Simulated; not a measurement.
## Quasiparticle gap of CsH (rocksalt (001) film, 5 layers)

How far does one-shot GW move the LDA gap of CsH (rocksalt (001) film, 5 layers)?

Method: LDA, then G0W0 on it, plane waves, PAW.

## (1) The starting structure

The cell holds 10 atoms: 5 Cs and 5 H. Its edges and angles: a = 4.509 Å, b = 4.509 Å, c = 52.700 Å, α = 90.0°, β = 90.0°, γ = 90.0°. It derives from CsH. Vacuum lies along c.

The start is a generated structure, not a measured one. Spin-orbit coupling is left out unless a step names it. The default PAW set here is soft_2. Its files were made with PBE. The Coulomb interaction is cut off across the vacuum.

## (2) Relaxing the structure

A relaxation at this level of theory: leftover forces would pass straight into the levels.

This step: DFT, LDA, plane waves, PAW.

The input, input.yaml:

```yaml
crystal:
  lattice:
    - [4.5085128368, 0.0, 0.0]
    - [0.0, 4.5085128368, 0.0]
    - [0.0, 0.0, 52.7]
  atoms:
    - { symbol: Cs, position: [0.0, 0.0, 0.3790132827] }
    - { symbol: H, position: [0.5, 0.5, 0.3790132827] }
    - { symbol: Cs, position: [0.5, 0.5, 0.4395066413] }
    - { symbol: H, position: [0.0, 0.0, 0.4395066413] }
    - { symbol: Cs, position: [0.0, 0.0, 0.5] }
    - { symbol: H, position: [0.5, 0.5, 0.5] }
    - { symbol: Cs, position: [0.5, 0.5, 0.5604933587] }
    - { symbol: H, position: [0.0, 0.0, 0.5604933587] }
    - { symbol: Cs, position: [0.0, 0.0, 0.6209867173] }
    - { symbol: H, position: [0.5, 0.5, 0.6209867173] }
  periodic: [true, true, false]
kpoints:
  mp_grid: { grid: [6, 6, 1] }
hamiltonian:
  xc: lda
scf:
  occupations: { method: fermi_dirac, width: 0.02 }
relax:
  f_tol: 0.02
  max_steps: 100
output:
  write_density: true
  write_potential: true
  elf: true
  volumetric_format: npy
```

Launch:

```bash
dft run input.yaml --threads 4 --pin off --max-ram 17510MiB --backend cpu --events-out ev --progress --plain --runs-dir out
```

Numbers of over 12 decimals in the logs are rounded to 6 here.

What it wrote:

```text
Engine: dft, aarch64-unknown-linux-gnu
Pseudopotentials: kind: paw
Pseudopotential: Cs, paw, valence charge 9, recommended cutoff 420 eV (normal), Cs.paw
Pseudopotential: H, paw, valence charge 1, recommended cutoff 420 eV (normal), H.paw
Functional definition: SPW92
  exchange = slater_x
  correlation = pw_c
Crystal: 10 atoms, lattice volume = 1071.216 Å³
Basis set: ecut = 420 eV, 20993 PW (Γ)
Bands: 35, of which v1, the nominal top of the filled ones, is band 25 counted from 1 (24 counted from 0)
Symmetry: 16 space group operations
Space group: P4/mmm (ITA 123), of the structure as read, at distance tolerance 1.0e-4 Å
k-points: 10 of 36
Non-local potential: Cs, projectors of the file, l = 0: 3, l = 1: 2, l = 2: 2, l = 3: 2
Non-local potential: H, projectors of the file, l = 0: 2, l = 1: 1
PAW form: soft (Blöchl's): semilocal exchange-correlation on the pseudo side does not see the compensation charge
PAW frozen core: Cs, regenerated for the run's functional, and the local potential with it (the file was generated under x = pbe(κ = 0.804, μ = 0.219515), c = pbe(β = 0.066725))
PAW one-centre angular grid: Cs, 194 points (default); XC on 64 Gauss nodes
PAW one-centre angular grid: H, 110 points (default); XC on 64 Gauss nodes
Initial density: superposition of atomic densities (neutral atoms: chi_scale 0, normalization atom), corrected by the library's trained network
Initial wavefunctions: pseudopotential atomic-orbital guess
Functional: x = slater, c = lda
SCF iter   1: F=—  HF=-27604.129750 eV  |F-HF|=—  |Δ(HF+E_count)|=         —  Δρ=4.32e-3  dr2=2.31e-1  ethr=1.77e-3  ⟨swp⟩=20.0  Hψ=3343  notcnv=0  defer=2
preconditioner: auto → Resta (q_TF=auto, 1.637 Å⁻¹)  ε∞=1.5  [insulator: Δε(μ)=1.731 eV  Ē_g=9.936 eV  σ=0.020 eV  W_gap=1.00  n_scr=86 (ndim 8)  ℏωp=7.2 eV  f_vac=0.676  D(μ)=0.00/eV (n_scr^D=0)  ε∞_Penn≈1.5  vacuum switching on, ρ_ref=7.2e-3 e/Å³]
SCF iter   2: F=—  HF=-27604.053406 eV  |F-HF|=—  |Δ(HF+E_count)|=   7.63e-2  Δρ=1.04e-3  dr2=1.11e-2  ethr=4.61e-4  ⟨swp⟩=2.4  Hψ=548  notcnv=0  defer=39
SCF iter   3: F=—  HF=-27604.051996 eV  |F-HF|=—  |Δ(HF+E_count)|=   1.41e-3  Δρ=2.40e-4  dr2=7.23e-4  ethr=2.22e-5  ⟨swp⟩=3.6  Hψ=676  notcnv=0  defer=42
SCF iter   4: F=—  HF=-27604.052176 eV  |F-HF|=—  |Δ(HF+E_count)|=   1.80e-4  Δρ=8.28e-5  dr2=8.21e-5  ethr=1.45e-6  ⟨swp⟩=3.3  Hψ=767  notcnv=0  defer=42
iter 5 did not close the SCF: its close was put off for the readings that it lacked (scf_convergence_deferred on its scf_iter line)
SCF iter   5: F=-27604.052190 eV  HF=-27604.052195 eV  |F-HF|=5.26e-6  |Δ(HF+E_count)|=   1.90e-5  Δρ=2.18e-5  dr2=7.06e-6  ethr=1.64e-7  ⟨swp⟩=2.9  Hψ=593  notcnv=0  defer=42
SCF iter   6: F=-27604.052191 eV  HF=-27604.052193 eV  |F-HF|=1.95e-6  |Δ(HF+E_count)|=   1.74e-6  Δρ=7.29e-6  dr2=2.32e-6  ethr=1.41e-8  ⟨swp⟩=11.3  Hψ=3013  notcnv=0
SCF 1 converged in 6 iterations: F = -27604.052191 eV  dr2 = 2.32e-6
  greatest PAW one-centre occupation: 0.929 electrons in one spin orbital (limit 2), on the Cs atom at site 6 (counted from 0), in its partial waves of l = 0
relax step   1: F+E_penalty+E_count = -27604.05219139 eV  Δ(F+E_penalty+E_count) = +0.000e0 eV  max|allowed force component| = 1.228e-1 eV/Å  Δτ_max = 0.0000 Å  (6 SCF iters, dr2 threshold 1.00e-5 eV, accepted)
[...]
relax step   2: F+E_penalty+E_count = -27604.10094719 eV  Δ(F+E_penalty+E_count) = -4.876e-2 eV  max|allowed force component| = 7.181e-2 eV/Å  Δτ_max = 0.1912 Å  (6 SCF iters, dr2 threshold 9.43e-7 eV, accepted)
[...]
relax step   3: F+E_penalty+E_count = -27604.11648671 eV  Δ(F+E_penalty+E_count) = -1.554e-2 eV  max|allowed force component| = 5.438e-2 eV/Å  Δτ_max = 0.1723 Å  (7 SCF iters, accepted)
[...]
relax step   4: F+E_penalty+E_count = -27604.12203354 eV  Δ(F+E_penalty+E_count) = -5.547e-3 eV  max|allowed force component| = 2.286e-2 eV/Å  Δτ_max = 0.1087 Å  (6 SCF iters, dr2 threshold 1.01e-6 eV, accepted)
[...]
relax step   5: F+E_penalty+E_count = -27604.12280473 eV  Δ(F+E_penalty+E_count) = -7.712e-4 eV  max|allowed force component| = 3.034e-3 eV/Å  Δτ_max = 0.0223 Å  (6 SCF iters, accepted)
NSCF: frozen V_eff on 10 k-points
the band table was solved once a step of the walk had ended and its energy, with any forces and stress, was formed, with the checks that follow a solve (3034 applications of the Hamiltonian). They found nothing against the state; the energy, forces and stress were not computed again (output.eigenvalues in the input reference)
WARN: The output density's exchange-correlation potential varies sharply where the density is thin. Do not read a vacuum level from v_tot or v_xc, or from such a field of the output density. On a cell that repeats whose density bears no net charge and no dipole along the vacuum's axis use v_es (v_loc + v_h of the components); under efield.dipole_correction with no amplitude use v_es + v_field, which holds any externa [...]
SCF converged after 6 iterations
Free energy (F): -27604.122805 eV
Harris-Foulkes:  -27604.122805 eV  (|F-HF|=2.34e-9)
Internal energy: -27604.122805 eV  (E = F + TS)
E sigma→0 (E₀):  -27604.122805 eV
Fermi energy:    -2.339307 eV
--- Per-component energies (eV) ---
  E_band       = -640.573015
  E_kinetic    = 774.421795
  E_local      = -92594.161504  (includes V_loc(G=0)·N_el)
  E_nonlocal   = 168.906260
  E_hartree    = 45908.607975
  E_xc         = -906.612651
  E_vxc        = -688.629391  (∫ρ·V_xc dr)
  E_paw        = -24516.403692  (= ΣΔE_a)
  E_vpaw       = -118.323273  (= ΣTr[D̂ρ^β])
  E_aug_tail   = -0.005057  (compensation charges beyond the density's cutoff)
  E_ewald      = 43559.771287
  E_core_change = 1.352781  (= ΣΔE_core)
  E_smearing   = -0.000000  (= −TS)
  E_closure    = 0.000000  (closes the sum)
  Σ components = -27604.122805   (vs F -27604.122805, Δ=0.00e0)
--- Forces (eV/Å), atoms counted from 1 ---
  atom   1  Cs     0.00000000     0.00000000    -0.00095945
  atom   2  H      0.00000000    -0.00000000    -0.00303446
  atom   3  Cs     0.00000000     0.00000000    -0.00106978
  atom   4  H      0.00000000     0.00000000    -0.00099309
  atom   5  Cs     0.00000000    -0.00000000     0.00000000
  atom   6  H      0.00000000     0.00000000     0.00000000
  atom   7  Cs     0.00000000     0.00000000     0.00106978
  atom   8  H      0.00000000     0.00000000     0.00099309
  atom   9  Cs     0.00000000     0.00000000     0.00095945
  atom  10  H      0.00000000    -0.00000000     0.00303446
  max |Σ_I F_I| component: 8.67e-19 eV/Å
--- Band table (eV; the first three rows and the last of 10) ---
  k-point 0: bands = [... 21 lower, -4.7771, -4.6611, -4.4168, -4.3972, -0.7341 (-0.7343°), -0.7337 (-0.7339°), -0.6264 (-0.6264°), -0.2612 (-0.2612°), ... 6 higher]
  k-point 1: bands = [... 21 lower, -4.5238, -4.4611, -4.2020, -4.1643, -0.6456 (-0.6456°), -0.6341 (-0.6342°), -0.4284 (-0.4284°), -0.1515 (-0.1517°), ... 6 higher]
  k-point 2: bands = [... 21 lower, -4.0436, -3.9653, -3.7368, -3.6448, -0.9589 (-0.9589°), -0.9208 (-0.9208°), -0.6369 (-0.6369°), -0.4265 (-0.4265°), ... 6 higher]
  k-point 9: bands = [... 21 lower, -4.6185, -4.3307, -4.2183, -4.0614, -0.4294, -0.4294, -0.0102, -0.0102, ... 6 higher]
  ° read free of the cell's end (the report's vacuum.weakly_bound_levels)
  °? not known for the slab's own: over its row's bound_up_to_ev there, or no deeper under its free states than its continued_xc_part_ev in size
--- Relaxed structure (5 steps of the walk, 5 accepted, 0 SCFs on fresh bases) ---
  F+E_penalty+E_count = -27604.12280473 eV   max|allowed force component| = 3.034e-3 eV/Å
  cell:  # Å, volume = 1071.2165 Å³
    - [4.5085128368, 0.0, 0.0]
    - [0.0, 4.5085128368, 0.0]
    - [0.0, 0.0, 52.7]
  atoms:
    - { symbol: Cs, position: [0, 0, 0.385141] }
    - { symbol: H, position: [0.5, 0.5, 0.386235] }
    - { symbol: Cs, position: [0.5, 0.5, 0.442663] }
    - { symbol: H, position: [0, 0, 0.441938] }
    - { symbol: Cs, position: [0, 0, 0.5] }
    - { symbol: H, position: [0.5, 0.5, 0.5] }
    - { symbol: Cs, position: [0.5, 0.5, 0.557337] }
    - { symbol: H, position: [0, 0, 0.558062] }
    - { symbol: Cs, position: [0, 0, 0.614859] }
    - { symbol: H, position: [0.5, 0.5, 0.613765] }
```

The job ended after 33 s (4 threads of Arm Neoverse V2, shared host; peak memory 1.5 GiB).

Relaxation path:

| step | energy less that of the first step (eV) | largest force component (eV/Å) |
| --- | --- | --- |
| 1 | 0.0000 | 0.1228 |
| 2 | -0.0488 | 0.0718 |
| 3 | -0.0643 | 0.0544 |
| 4 | -0.0698 | 0.0229 |
| 5 | -0.0706 | 0.0030 |

The run keeps the 16 symmetry operations that it works with, so distortions that break them were not tested.

The atoms that moved most (Å):

| atom | dx | dy | dz | length |
| --- | --- | --- | --- | --- |
| H10 | 0.000 | 0.000 | -0.381 | 0.381 |
| H2 | 0.000 | 0.000 | 0.381 | 0.381 |
| Cs9 | 0.000 | 0.000 | -0.323 | 0.323 |
| Cs1 | 0.000 | 0.000 | 0.323 | 0.323 |
| Cs3 | 0.000 | 0.000 | 0.166 | 0.166 |
| Cs7 | 0.000 | 0.000 | -0.166 | 0.166 |
| H4 | 0.000 | 0.000 | 0.128 | 0.128 |
| H8 | 0.000 | 0.000 | -0.128 | 0.128 |

## (3) Bands along the symmetry lines

Levels along a band path, at the cheap level, show where the edges lie and whether the meshes to come will hold them.

The cell differs from the one that the last finished run ended in (c 52.700 → 47.400 Å).

The input, input.yaml:

```yaml
crystal:
  lattice:
    - [4.5085128368, 0.0, 0.0]
    - [0.0, 4.5085128368, 0.0]
    - [0.0, 0.0, 47.4]
  atoms:
    - { symbol: Cs, position: [0.0, 0.0, 0.3722986079] }
    - { symbol: H, position: [0.5, 0.5, 0.3735148479] }
    - { symbol: Cs, position: [0.5, 0.5, 0.4362516392] }
    - { symbol: H, position: [0.0, 0.0, 0.4354455591] }
    - { symbol: Cs, position: [0.0, 0.0, 0.5] }
    - { symbol: H, position: [0.5, 0.5, 0.5] }
    - { symbol: Cs, position: [0.5, 0.5, 0.5637483608] }
    - { symbol: H, position: [0.0, 0.0, 0.5645544409] }
    - { symbol: Cs, position: [0.0, 0.0, 0.6277013921] }
    - { symbol: H, position: [0.5, 0.5, 0.6264851521] }
  periodic: [true, true, false]
kpoints:
  mp_grid: { grid: [4, 4, 1] }
  band_path:
    path: [[0, 0, 0], [0.5, 0, 0], [0.5, 0.5, 0], [0, 0.5, 0], [0, 0, 0]]
    npoints: 10
hamiltonian:
  xc: lda
scf:
  occupations: { method: fermi_dirac, width: 0.02 }
  n_extra_bands: 7
output:
  eigenvalues: true
  forces: true
  stress: true
  write_density: true
  write_potential: true
  elf: true
  volumetric_format: npy
```

What it wrote:

```text
[...]
Crystal: 10 atoms, lattice volume = 963.485 Å³
Basis set: ecut = 420 eV, 18927 PW (Γ)
Bands: 32, of which v1, the nominal top of the filled ones, is band 25 counted from 1 (24 counted from 0)
Symmetry: 16 space group operations
[...]
k-points: 6 of 16
[...]
SCF iter   1: F=—  HF=-27604.188403 eV  |F-HF|=—  |Δ(HF+E_count)|=         —  Δρ=4.39e-3  dr2=2.08e-1  ethr=1.77e-3  ⟨swp⟩=23.7  Hψ=1884  notcnv=0
[...]
SCF iter   8: F=-27604.119534 eV  HF=-27604.119534 eV  |F-HF|=3.79e-9  |Δ(HF+E_count)|=   9.47e-8  Δρ=4.64e-7  dr2=5.11e-9  ethr=2.00e-10  ⟨swp⟩=38.2  Hψ=2040  notcnv=0
SCF 1 converged in 8 iterations: F = -27604.119534 eV  dr2 = 5.11e-9
[...]
NSCF: frozen V_eff on 41 k-points
[...]
SCF converged after 8 iterations
Free energy (F): -27604.119534 eV
[...]
Internal energy: -27604.119534 eV  (E = F + TS)
E sigma→0 (E₀):  -27604.119534 eV
Fermi energy:    -2.337689 eV
[...]
--- Forces (eV/Å), atoms counted from 1 ---
  atom   1  Cs     0.00000000     0.00000000    -0.00168976
  atom   2  H      0.00000000     0.00000000    -0.00220837
  atom   3  Cs     0.00000000     0.00000000    -0.00071450
  atom   4  H      0.00000000     0.00000000    -0.00139837
  atom   5  Cs    -0.00000000     0.00000000     0.00000000
  atom   6  H      0.00000000     0.00000000     0.00000000
  atom   7  Cs     0.00000000     0.00000000     0.00071450
  atom   8  H      0.00000000     0.00000000     0.00139837
  atom   9  Cs     0.00000000     0.00000000     0.00168976
  atom  10  H      0.00000000     0.00000000     0.00220837
  max |Σ_I F_I| component: 4.34e-19 eV/Å
--- 2D stress c σ (N/m, compression-positive) ---
       -2.222931       0.000000       0.000000
        0.000000      -2.222931       0.000000
        0.000000       0.000000       0.000000
  P = ½ c Tr σ = -2.2229 N/m
--- Band table (eV; the first three rows and the last of 6) ---
  k-point 0: bands = [... 21 lower, -4.7754, -4.6592, -4.4149, -4.3951, -0.7325 (-0.7338°), -0.7321 (-0.7334°), -0.6257 (-0.6257°), -0.2606 (-0.2605°), ... 3 higher]
  k-point 1: bands = [... 21 lower, -4.2560, -4.2539, -3.9755, -3.9156, -0.6931 (-0.6932°), -0.6283 (-0.6285°), -0.4671 (-0.4671°), -0.1975 (-0.1983°), ... 3 higher]
  k-point 2: bands = [... 21 lower, -3.8718, -3.6039, -3.4789, -3.3141, -1.3571, -1.3277, -0.8769, -0.8331, ... 3 higher]
  k-point 5: bands = [... 21 lower, -4.6162, -4.3290, -4.2161, -4.0591, -0.4287, -0.4287, -0.0096, -0.0096, ... 3 higher]
  ° read free of the cell's end (the report's vacuum.weakly_bound_levels)
```

It took 17 s on 4 threads; peak memory 1.4 GiB; 62 s of CPU time.

In the SCF lines HF is the Harris–Foulkes energy and dr2 the Hartree energy of the density residual, in eV; the loop may stop once dr2 is under the threshold and the program's other checks hold. Hψ counts applications of the Hamiltonian.

Numbers from this step:

| Item | Value |
| --- | --- |
| filled bands | 25 |
| gap | 1.957 eV |
| valence top at | X |
| conduction bottom at | X |
| least direct gap | 1.957 eV |
| cell height | 47.40 Å |
| thickness between outer atoms | 12.11 Å |
| ionisation potential (top face) | 3.314 eV |
| electron affinity (top face) | 1.357 eV |

The gap is direct, at (0.500, 0.000, 0.000).

Electronic bands along the path, in eV, zero at the top of the highest nominally filled band:

| point | band 22 | band 23 | band 24 | band 25 | band 26 | band 27 | band 28 | band 29 |
| --- | --- | --- | --- | --- | --- | --- | --- | --- |
| Γ | -1.46 | -1.34 | -1.10 | -1.08 | 2.58 | 2.58 | 2.69 | 3.05 |
| halfway | -0.94 | -0.94 | -0.66 | -0.60 | 2.62 | 2.69 | 2.85 | 3.12 |
| X | -0.56 | -0.29 | -0.16 | 0.00 | 1.96 | 1.99 | 2.44 | 2.48 |
| halfway | -0.95 | -0.68 | -0.56 | -0.40 | 2.74 | 2.78 | 3.06 | 3.11 |
| S | -1.30 | -1.01 | -0.90 | -0.74 | 2.89 | 2.89 | 3.30 | 3.30 |
| halfway | -0.95 | -0.68 | -0.56 | -0.40 | 2.74 | 2.78 | 3.06 | 3.11 |
| Y | -0.56 | -0.29 | -0.16 | 0.00 | 1.96 | 1.99 | 2.44 | 2.48 |
| halfway | -0.94 | -0.94 | -0.66 | -0.60 | 2.62 | 2.69 | 2.85 | 3.12 |
| Γ | -1.46 | -1.34 | -1.10 | -1.08 | 2.58 | 2.58 | 2.69 | 3.05 |

Electrostatic potential energy in the ca plane at fractional y = 0.000, with atoms of Cs and H within 0.2 Å of it. With pseudopotentials it is smooth inside the atoms' cores, unlike the true potential.

Values in eV, 7 rows by 16 columns, each cell a mean:
```
  0   0   0   0   0  -1  -3 -24 -27  -7  -2  -6  -1 -23 -27  -8
  0   0   0   0   0   0  -2 -11 -14  -2   1   1  -1 -10 -15  -3
  0   0   0   0   0   0   0  -2  -2  -1   0   0   0  -2  -2  -1
  0   0   0   0   0   0   0  -1  -1   0   0  -1   0  -1  -1  -1
  0   0   0   0   0   0  -1  -3  -4  -1   0   0   0  -3  -4  -1
  0   0   0   0   0   0  -2 -16 -21  -3   1   1  -1 -15 -21  -4
  0   0   0   0   0  -1  -4 -25 -27  -8  -4 -11  -2 -24 -26 -10
```
Columns run along c (16.0 Å, from fractional 0.20 to 0.54 of the cell; values clipped at the 3rd and 97th percentile), rows up along a (4.5 Å). Atoms in or near the plane, at fractional coordinates: Cs at (0.37, 0.00), H at (0.44, 0.00), Cs at (0.50, 0.00).

Valence density in the ca plane at fractional y = 0.000, with atoms of Cs and H within 0.2 Å of it. It is the smooth field of the valence electrons, not physical close to the nuclei.

Ten even steps from '0' (0.0 e/Å³) to '9' (1.2 e/Å³), each cell a mean:
```
00000000000000000014863783101364100268448620
00000000000000000002688852000121000137997410
00000000000000000001245420000000000013553100
00000000000000000000011100000000000000111000
00000000000000000000000000000000000000000000
00000000000000000000000000000000000000000000
00000000000000000000000000000000000000000000
00000000000000000000000000000000000000000000
00000000000000000000123210000000000001222100
00000000000000000001478641000111000025775310
00000000000000000013886873001232100158778520
00000000000000000015840584101496200268217720
```
Columns run along c (16.0 Å, from fractional 0.20 to 0.54 of the cell), rows up along a (4.5 Å). Atoms in or near the plane, at fractional coordinates: Cs at (0.37, 0.00), H at (0.44, 0.00), Cs at (0.50, 0.00).

(Part 1 of 2 ends here.)

[Paths, hosts, dates, memory and timing lines, banners, echoed tables and standing remarks are left out of the program output.]

[Logs are printed without paths, hosts, clocks, repeated set-up lines and the standing remarks that a program may print on its own settings, such as how far it seeks lower states.]

[Runs of the session that timed out or met a known fault of the program may be left out.]

[Cells called generated may have been cut or substituted from an entry of the Crystallography Open Database or the Materials Project.]

[Hosts, paths, dates, database ids (printed as entryN), source tags and the programs' standing remarks are cut or masked in the printed files.]
